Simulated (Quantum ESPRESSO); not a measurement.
**Strain and the band edges of Cd2SeS (invented, CuAu-ordered zincblende type)**

What does a small strain do to the gap and valleys of Cd2SeS (invented, CuAu-ordered zincblende type)? The cell was relaxed beforehand at this level; its volume lies 3.3 % over that of the starting entry.

Calculated with Quantum ESPRESSO 7.5; DFT PBE, scalar-relativistic, plane waves, GBRV ultrasoft pseudopotentials.

Report form: the programs' logs are mostly left out.

## (1) The structure

It takes space group P-4m2 (No. 115, tetragonal). Conventional cell: a = 4.284 Å, b = 4.284 Å, c = 6.058 Å, α = 90.00°, β = 90.00°, γ = 90.00°. Nearest to S lie 4 Cd at 2.58 Å. Nearest to Se lie 4 Cd at 2.67 Å. Cd has 2 S at 2.58 Å and 2 Se at 2.67 Å nearest. Farther neighbours and most contacts between anions are not listed.

## (2) Ground state

The self-consistent density of the unstrained cell, on which its band runs build.

scf.in

```
&CONTROL
  calculation = 'scf'
  prefix      = 'x'
  outdir      = './tmp'
  pseudo_dir  = './pseudo'
  tprnfor     = .true.
  tstress     = .true.
/
&SYSTEM
  ibrav       = 0
  nat         = 4
  ntyp        = 3
  ecutwfc     = 40.0
  ecutrho     = 240.0
  occupations = 'fixed'
  nbnd        = 20
/
&ELECTRONS
  conv_thr         = 1.0d-12
  mixing_beta      = 0.7
  electron_maxstep = 100
/
ATOMIC_SPECIES
 S      32.0600  S.upf
 Se     78.9710  Se.upf
 Cd    112.4140  Cd.upf
CELL_PARAMETERS angstrom
     4.284436244    0.000000000    0.000000000
     0.000000000    4.284436244    0.000000000
     0.000000000    0.000000000    6.058350992
ATOMIC_POSITIONS crystal
 S      0.000000000   0.000000000   0.000000000
 Se     0.500000000   0.500000000   0.500000000
 Cd     0.000000000   0.500000000   0.238029078
 Cd     0.500000000   0.000000000   0.761970922
K_POINTS automatic
 6 6 4 0 0 0
```

Command:

```console
$ OMP_NUM_THREADS=1 mpirun -n 4 pw.x -nk 4 -in scf.in > scf.out
```

It took 14 s on 4 MPI ranks of AMD EPYC 9R14 (Zen 4), shared host; peak memory 0.12 GiB.

Numbers from this step:

- free energy: -4045.4186 eV
- energy per atom: -1011.3547 eV
- volume per atom: 27.80 Å³
- pressure: 0.085 GPa
- gap on the ground-state mesh: 0.6842 eV

At this level the gap is 0.68 eV on the k-mesh of the self-consistent run, which can miss the band edges.

## (3) Curvature at the band edges

The curvature is taken from levels at small steps around each extremum, in 13 directions and at two step lengths.

bands.in

```
&CONTROL
  verbosity = 'high'
  calculation = 'bands'
  prefix      = 'x'
  outdir      = './tmp'
  pseudo_dir  = './pseudo'
/
&SYSTEM
  nbnd = 28
  ibrav       = 0
  nat         = 4
  ntyp        = 3
  ecutwfc     = 40.0
  ecutrho     = 240.0
  occupations = 'fixed'
/
&ELECTRONS
  diago_full_acc = .true.
  diago_thr_init = 1.0d-9
  conv_thr         = 1.0d-12
  mixing_beta      = 0.7
  electron_maxstep = 100
/
ATOMIC_SPECIES
 S      32.0600  S.upf
 Se     78.9710  Se.upf
 Cd    112.4140  Cd.upf
CELL_PARAMETERS angstrom
     4.284436244    0.000000000    0.000000000
     0.000000000    4.284436244    0.000000000
     0.000000000    0.000000000    6.058350992
ATOMIC_POSITIONS crystal
 S      0.000000000   0.000000000   0.000000000
 Se     0.500000000   0.500000000   0.500000000
 Cd     0.000000000   0.500000000   0.238029078
 Cd     0.500000000   0.000000000   0.761970922
K_POINTS crystal
 159
   0.000000000  0.000000000  0.000000000 1
   0.005455114  0.000000000  0.000000000 1
   0.000000000  0.005455114  0.000000000 1
   0.000000000  0.000000000  0.007713732 1
   0.003857348  0.003857348  0.000000000 1
   0.003857348 -0.003857348  0.000000000 1
   0.003857348  0.000000000  0.005454432 1
   0.003857348  0.000000000 -0.005454432 1
      [... 151 more points cut here ...]
```

Command:

```console
$ OMP_NUM_THREADS=1 mpirun -n 4 pw.x -nk 4 -in bands.in > bands.out
```

Wall time 32 s (4 MPI ranks); peak memory 0.1 GiB; 2.1 min of CPU time.

Numbers from this step:

```
gap                             : 0.6842 eV
least direct gap at the extrema : 0.6842 eV
```

Principal masses from central differences at 0.008 and 0.03 1/Å; none where several bands meet, where no mass tensor could be fitted or where the gap at the point is too small for a parabola; 0.04 and 0.08 1/Å away from Γ, extrapolated to zero step, since the plane-wave count jumps with k. Band extrema:

```
      band  point  k1   k2   k3  valleys in the zone  degeneracy  E - E_VBM (eV)  direct gap there (eV)  m1 (m_e)  m2 (m_e)  m3 (m_e)  DOS mass of one valley (m_e)  conductivity mass (m_e)  non-parabolicity (1/eV)
conduction      Γ   0    0    0                    1           1          0.6842                 0.6842    0.0774    0.0774    0.0802                        0.0783                   0.0783                      1.4
   valence      Γ   0    0    0                    1           2               0                 0.6842         -         -         -                             -                        -                        -
   valence      R   0  0.5  0.5                    2           1         -0.4557                  2.919     0.227      2.98        18                           2.3                    0.627                        -
```

The refined gap is 0.684 eV, within a few meV of the value on the ground-state mesh.

## (4) Ground state of the strained cell: uniform, +1 %

Uniform scaling of the cell gives the volume potentials and the stiffness against it.

The cell differs from the one that the last finished run ended in (a 4.284 → 4.327 Å, b 4.284 → 4.327 Å, c 6.058 → 6.119 Å).

relax.in

```
&CONTROL
  calculation   = 'relax'
  prefix        = 'x'
  outdir        = './tmp'
  pseudo_dir    = './pseudo'
  tprnfor       = .true.
  tstress       = .true.
  forc_conv_thr = 1.5d-04
  etot_conv_thr = 1.0d-06
  nstep         = 40
/
&SYSTEM
  ibrav       = 0
  nat         = 4
  ntyp        = 3
  ecutwfc     = 40.0
  ecutrho     = 240.0
  occupations = 'fixed'
  nbnd        = 20
/
&ELECTRONS
  conv_thr         = 1.0d-10
  mixing_beta      = 0.7
  electron_maxstep = 100
/
&IONS
/
ATOMIC_SPECIES
 S      32.0600  S.upf
 Se     78.9710  Se.upf
 Cd    112.4140  Cd.upf
CELL_PARAMETERS angstrom
     4.327280606    0.000000000    0.000000000
     0.000000000    4.327280606    0.000000000
     0.000000000    0.000000000    6.118934502
ATOMIC_POSITIONS crystal
 S      0.000000000   0.000000000   0.000000000
 Se     0.500000000   0.500000000   0.500000000
 Cd     0.000000000   0.500000000   0.238029078
 Cd     0.500000000   0.000000000   0.761970922
K_POINTS automatic
 4 4 4 0 0 0
```

Command:

```console
$ OMP_NUM_THREADS=1 mpirun -n 4 pw.x -nk 4 -in relax.in > relax.out
```

Wall time 27 s (4 MPI ranks); peak memory 0.14 GiB.

No atom moved by 0.005 Å in the relaxation.

A gap read on the k-mesh alone can miss the band edges.

## (5) Strained cell: uniform, +1 %

The levels at the band extrema in this cell.

bands.in

```
&CONTROL
  verbosity = 'high'
  calculation   = 'bands'
  prefix        = 'x'
  outdir        = './tmp'
  pseudo_dir    = './pseudo'
/
&SYSTEM
  nbnd = 26
  ibrav       = 0
  nat         = 4
  ntyp        = 3
  ecutwfc     = 40.0
  ecutrho     = 240.0
  occupations = 'fixed'
/
&ELECTRONS
  diago_full_acc = .true.
  diago_thr_init = 1.0d-9
  conv_thr         = 1.0d-10
  mixing_beta      = 0.7
  electron_maxstep = 100
/
ATOMIC_SPECIES
 S      32.0600  S.upf
 Se     78.9710  Se.upf
 Cd    112.4140  Cd.upf
CELL_PARAMETERS angstrom
     4.327280606    0.000000000    0.000000000
     0.000000000    4.327280606    0.000000000
     0.000000000    0.000000000    6.118934502
ATOMIC_POSITIONS crystal
 S      0.000000000   0.000000000   0.000000000
 Se     0.500000000   0.500000000   0.500000000
 Cd     0.000000000   0.500000000   0.238283943
 Cd     0.500000000   0.000000000   0.761716057
K_POINTS crystal
 2
   0.000000000  0.000000000  0.000000000 1
   0.000000000  0.000000000  0.000000000 1
```

Command:

```console
$ OMP_NUM_THREADS=1 mpirun -n 4 pw.x -nk 4 -in bands.in > bands.out
```

Run time: 3.5 s. Hardware: 4 MPI ranks; peak memory 0.14 GiB; 12 s of CPU time.

From the highest filled level of the list; bands 1 to 18 are filled. Levels at the listed points:

```
k1  k2  k3  band 16 (eV)  band 17 (eV)  band 18 (eV)  band 19 (eV)  band 20 (eV)  band 21 (eV)
 0   0   0       -0.0485             0             0        0.6174         3.436         3.878
 0   0   0       -0.0485             0             0        0.6174         3.436         3.878
```

## (6) Ground state of the strained cell: uniform, -1 %

The same strain reversed: the difference of the two runs gives the linear term.

The cell differs from the one that the last finished run ended in (a 4.327 → 4.242 Å, b 4.327 → 4.242 Å, c 6.119 → 5.998 Å).

Changes to relax.in since step 4:

```diff
@@ -32,5 +32,5 @@
 CELL_PARAMETERS angstrom
-     4.327280606    0.000000000    0.000000000
-     0.000000000    4.327280606    0.000000000
-     0.000000000    0.000000000    6.118934502
+     4.241591882    0.000000000    0.000000000
+     0.000000000    4.241591882    0.000000000
+     0.000000000    0.000000000    5.997767482
 ATOMIC_POSITIONS crystal
```

Command:

```console
$ OMP_NUM_THREADS=1 mpirun -n 4 pw.x -nk 4 -in relax.in > relax.out
```

Wall time 21 s (4 MPI ranks); peak memory 0.14 GiB; 84 s of CPU time.

Hardly anything moved in the relaxation; the energy changed by under 0.2 meV an atom.

## (7) Strained cell: uniform, -1 %

Changes to bands.in since step 5:

```diff
@@ -28,5 +28,5 @@
 CELL_PARAMETERS angstrom
-     4.327280606    0.000000000    0.000000000
-     0.000000000    4.327280606    0.000000000
-     0.000000000    0.000000000    6.118934502
+     4.241591882    0.000000000    0.000000000
+     0.000000000    4.241591882    0.000000000
+     0.000000000    0.000000000    5.997767482
 ATOMIC_POSITIONS crystal
@@ -34,4 +34,4 @@
  Se     0.500000000   0.500000000   0.500000000
- Cd     0.000000000   0.500000000   0.238283943
- Cd     0.500000000   0.000000000   0.761716057
+ Cd     0.000000000   0.500000000   0.237896473
+ Cd     0.500000000   0.000000000   0.762103527
 K_POINTS crystal
```

Command:

```console
$ OMP_NUM_THREADS=1 mpirun -n 4 pw.x -nk 4 -in bands.in > bands.out
```

Run time: 3.1 s. Hardware: 4 MPI ranks; peak memory 0.14 GiB; 11 s of CPU time.

From the highest filled level of the list; bands 1 to 18 are filled. Levels at the listed points:

```
k1  k2  k3  band 16 (eV)  band 17 (eV)  band 18 (eV)  band 19 (eV)  band 20 (eV)  band 21 (eV)
 0   0   0       -0.0502             0             0        0.7402         3.342         3.966
 0   0   0       -0.0502             0             0        0.7402         3.342         3.966
```

## (8) Ground state of the strained cell: along x, +1 %

A stretch along x gives the potentials and stresses for that axis.

The cell differs from the one that the last finished run ended in (a 4.242 → 4.327 Å, b 4.242 → 4.284 Å, c 5.998 → 6.058 Å).

Changes to relax.in since step 6:

```diff
@@ -32,5 +32,5 @@
 CELL_PARAMETERS angstrom
-     4.241591882    0.000000000    0.000000000
-     0.000000000    4.241591882    0.000000000
-     0.000000000    0.000000000    5.997767482
+     4.327280606    0.000000000    0.000000000
+     0.000000000    4.284436244    0.000000000
+     0.000000000    0.000000000    6.058350992
 ATOMIC_POSITIONS crystal
```

Command:

```console
$ OMP_NUM_THREADS=1 mpirun -n 4 pw.x -nk 4 -in relax.in > relax.out
```

Run time: 39 s. Hardware: 4 MPI ranks; peak memory 0.14 GiB; 2.6 min of CPU time.

Relaxation path:

```
step  energy less that of the first step (eV)  largest force (eV/Å)
   1                                   0.0000                0.0532
   2                                  -0.0002                0.0433
   3                                  -0.0003                0.0332
   4                                  -0.0005                0.0185
   5                                  -0.0006                0.0022
   6                                  -0.0006                0.0018
```

From the first step to the last the energy fell by 0.001 eV, and the largest move was 0.006 Å (Cd3 and 1 other atom alike).

## (9) Strained cell: along x, +1 %

Changes to bands.in since step 7:

```diff
@@ -28,10 +28,10 @@
 CELL_PARAMETERS angstrom
-     4.241591882    0.000000000    0.000000000
-     0.000000000    4.241591882    0.000000000
-     0.000000000    0.000000000    5.997767482
+     4.327280606    0.000000000    0.000000000
+     0.000000000    4.284436244    0.000000000
+     0.000000000    0.000000000    6.058350992
 ATOMIC_POSITIONS crystal
- S      0.000000000   0.000000000   0.000000000
- Se     0.500000000   0.500000000   0.500000000
- Cd     0.000000000   0.500000000   0.237896473
- Cd     0.500000000   0.000000000   0.762103527
+ S      0.000000000   0.000000000  -0.000933586
+ Se     0.500000000   0.500000000   0.498964263
+ Cd     0.000000000   0.500000000   0.239070411
+ Cd     0.500000000   0.000000000   0.762898912
 K_POINTS crystal
```

Command:

```console
$ OMP_NUM_THREADS=1 mpirun -n 4 pw.x -nk 4 -in bands.in > bands.out
```

The job ended after 3.8 s (4 MPI ranks; peak memory 0.14 GiB; 13 s of CPU time).

From the highest filled level of the list; bands 1 to 18 are filled. Levels at the listed points:

```
k1  k2  k3  band 16 (eV)  band 17 (eV)  band 18 (eV)  band 19 (eV)  band 20 (eV)  band 21 (eV)
 0   0   0        -0.055       -0.0401             0        0.6429         3.371         3.881
 0   0   0        -0.055       -0.0401             0        0.6429         3.371         3.881
```

## (10) Ground state of the strained cell: along x, -1 %

The cell differs from the one that the last finished run ended in (a 4.327 → 4.242 Å).

Changes to relax.in since step 8:

```diff
@@ -32,3 +32,3 @@
 CELL_PARAMETERS angstrom
-     4.327280606    0.000000000    0.000000000
+     4.241591882    0.000000000    0.000000000
      0.000000000    4.284436244    0.000000000
```

Command:

```console
$ OMP_NUM_THREADS=1 mpirun -n 4 pw.x -nk 4 -in relax.in > relax.out
```

Elapsed: 42 s, on 4 MPI ranks; peak memory 0.14 GiB.

The steps of the relaxation:

```
step  energy less that of the first step (eV)  largest force (eV/Å)
   1                                   0.0000                0.0611
   2                                  -0.0002                0.0492
   3                                  -0.0005                0.0360
   4                                  -0.0007                0.0178
   5                                  -0.0007                0.0024
   6                                  -0.0007                0.0019
```

Final coordinates:

```
S Se Cd
1.0
     4.24159    0.00000    0.00000
     0.00000    4.28444    0.00000
     0.00000    0.00000    6.05835
S Se Cd
1 1 2
Direct
  0.00000 0.00000 0.00101
  0.50000 0.50000 0.50109
  0.00000 0.50000 0.23699
  0.50000 0.00000 0.76091
```

First to last step the energy falls by 0.001 eV; the largest move, 0.007 Å, is that of Se2.

## (11) Strained cell: along x, -1 %

Changes to bands.in since step 9:

```diff
@@ -28,3 +28,3 @@
 CELL_PARAMETERS angstrom
-     4.327280606    0.000000000    0.000000000
+     4.241591882    0.000000000    0.000000000
      0.000000000    4.284436244    0.000000000
@@ -32,6 +32,6 @@
 ATOMIC_POSITIONS crystal
- S      0.000000000   0.000000000  -0.000933586
- Se     0.500000000   0.500000000   0.498964263
- Cd     0.000000000   0.500000000   0.239070411
- Cd     0.500000000   0.000000000   0.762898912
+ S      0.000000000   0.000000000   0.001008595
+ Se     0.500000000   0.500000000   0.501090654
+ Cd     0.000000000   0.500000000   0.236988834
+ Cd     0.500000000   0.000000000   0.760911918
 K_POINTS crystal
```

Command:

```console
$ OMP_NUM_THREADS=1 mpirun -n 4 pw.x -nk 4 -in bands.in > bands.out
```

The job ended after 3.4 s (4 MPI ranks; peak memory 0.14 GiB; 12 s of CPU time).

From the highest filled level of the list; bands 1 to 18 are filled. Levels at the listed points:

```
k1  k2  k3  band 16 (eV)  band 17 (eV)  band 18 (eV)  band 19 (eV)  band 20 (eV)  band 21 (eV)
 0   0   0       -0.0877       -0.0425             0        0.6712         3.349          3.95
 0   0   0       -0.0877       -0.0425             0        0.6712         3.349          3.95
```

## (12) Ground state of the strained cell: along z, +1 %

A stretch along z gives the potentials and stresses for that axis.

The cell differs from the one that the last finished run ended in (a 4.242 → 4.284 Å, c 6.058 → 6.119 Å).

Changes to relax.in since step 10:

```diff
@@ -32,5 +32,5 @@
 CELL_PARAMETERS angstrom
-     4.241591882    0.000000000    0.000000000
+     4.284436244    0.000000000    0.000000000
      0.000000000    4.284436244    0.000000000
-     0.000000000    0.000000000    6.058350992
+     0.000000000    0.000000000    6.118934502
 ATOMIC_POSITIONS crystal
```

Command:

```console
$ OMP_NUM_THREADS=1 mpirun -n 4 pw.x -nk 4 -in relax.in > relax.out
```

Wall time 24 s (4 MPI ranks); peak memory 0.14 GiB.

[end of part 1 of 2]

[Launcher and loader lines and one remark on files are left out of these logs.]

[Logs are printed without paths, hosts, clocks, repeated set-up lines and the standing remarks that a program may print on its own settings, such as how far it seeks lower states.]

[Hosts, paths, dates, database ids (printed as entryN), source tags and the programs' standing remarks are cut or masked in the printed files.]
